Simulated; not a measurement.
GaMoPt in the AlB2 type, space group P-6m2: Eliashberg function α²F against phonon energy.

Level of theory: DFT PBE, scalar-relativistic, plane waves, PAW; PAW set soft_1. Run with cutoff 420 eV, 6×6×9 k-mesh, Methfessel-Paxton occupations, smearing width 0.2 eV, 18×18×20 scattering mesh, 3×3×3 q-mesh, PAW set soft 1. The resistivity is not converged: the component that moves most changes by 25 % between the two finest meshes at 300 K. No spin–orbit coupling, which matters for Pt. The structure is a hand-built model.

The structure was built from a prototype and need not be the compound's stable phase.

The Eliashberg function α²F has structure finer than the step of the table below, so its rows give means over 0.5 meV, whole bins alone (the curve runs from 0.116 to 29.5 meV). Peaks (meV: height): α²F 12.15: 0.329, 16.55: 0.871, 17.01: 0.604, 17.71: 0.595, 21.87: 0.525, 27.43: 0.258; α²F tr 16.55: 0.979, 17.71: 0.728, 20.95: 0.338, 21.87: 0.572, 27.43: 0.287.

The Eliashberg function α²F by phonon energy; means over each step:

| phonon energy (meV) | α²F | α²F tr |
| --- | --- | --- |
| 1.0 | 6.5e-5 | 0 |
| 1.5 | 3.0e-4 | 7.4e-5 |
| 2.0 | 8.5e-4 | 2.2e-4 |
| 2.5 | 0.00155 | 5.6e-4 |
| 3.0 | 0.00385 | 0.00227 |
| 3.5 | 0.0157 | 0.0136 |
| 4.0 | 0.0278 | 0.0280 |
| 4.5 | 0.0383 | 0.0429 |
| 5.0 | 0.0516 | 0.0612 |
| 5.5 | 0.0802 | 0.0945 |
| 6.0 | 0.104 | 0.118 |
| 6.5 | 0.0783 | 0.0948 |
| 7.0 | 0.0749 | 0.0892 |
| 7.5 | 0.0723 | 0.0889 |
| 8.0 | 0.0713 | 0.0910 |
| 8.5 | 0.0752 | 0.0969 |
| 9.0 | 0.0898 | 0.112 |
| 9.5 | 0.142 | 0.163 |
| 10.0 | 0.194 | 0.214 |
| 10.5 | 0.234 | 0.235 |
| 11.0 | 0.214 | 0.206 |
| 11.5 | 0.253 | 0.253 |
| 12.0 | 0.309 | 0.329 |
| 12.5 | 0.236 | 0.302 |
| 13.0 | 0.206 | 0.297 |
| 13.5 | 0.210 | 0.310 |
| 14.0 | 0.207 | 0.299 |
| 14.5 | 0.191 | 0.259 |
| 15.0 | 0.192 | 0.252 |
| 15.5 | 0.191 | 0.267 |
| 16.0 | 0.314 | 0.427 |
| 16.5 | 0.695 | 0.802 |
| 17.0 | 0.550 | 0.600 |
| 17.5 | 0.517 | 0.614 |
| 18.0 | 0.458 | 0.513 |
| 18.5 | 0.270 | 0.302 |
| 19.0 | 0.203 | 0.249 |
| 19.5 | 0.173 | 0.224 |
| 20.0 | 0.167 | 0.228 |
| 20.5 | 0.173 | 0.255 |
| 21.0 | 0.217 | 0.302 |
| 21.5 | 0.167 | 0.208 |
| 22.0 | 0.259 | 0.294 |
| 22.5 | 0.0687 | 0.0949 |
| 23.0 | 0.0314 | 0.0437 |
| 23.5 | 0.0185 | 0.0250 |
| 24.0 | 0.0149 | 0.0170 |
| 24.5 | 0.00878 | 0.00907 |
| 25.0 | 7.4e-4 | 6.8e-4 |
| 25.5 | 0.00582 | 0.00570 |
| 26.0 | 0.0133 | 0.0157 |
| 26.5 | 0.0259 | 0.0369 |
| 27.0 | 0.0866 | 0.118 |
| 27.5 | 0.200 | 0.226 |
| 28.0 | 0.102 | 0.115 |
| 28.5 | 0.0801 | 0.0947 |
| 29.0 | 0.114 | 0.132 |

**Question.** What are the main numbers here, and why do they look so?

λ = 2∫α²F(ω)/ω dω weights soft modes most: the lower half of the spectrum holds 37 % of the area but 53 % of λ. Twice the integral of α²F/ω over this curve gives λ = 0.61, half of it from below 14.0 meV. The most distinct maxima of the Eliashberg function α²F (α²F) lie at 12.2, 16.6, 17.0, 17.7 and 21.9 meV, the highest at 16.6 meV.

Measured cost: 14 min on 4 threads of Arm Neoverse V2, shared host (DFPT phonons and electron-phonon coupling, PBE, GaMoPt, 3 atoms, k-mesh 6×6×9, cutoff 420 eV, q-mesh 3×3×3, dense mesh 18×18×20).

[Hosts, paths, dates, database ids (printed as entryN), source tags and the programs' standing remarks are cut or masked in the printed files.]
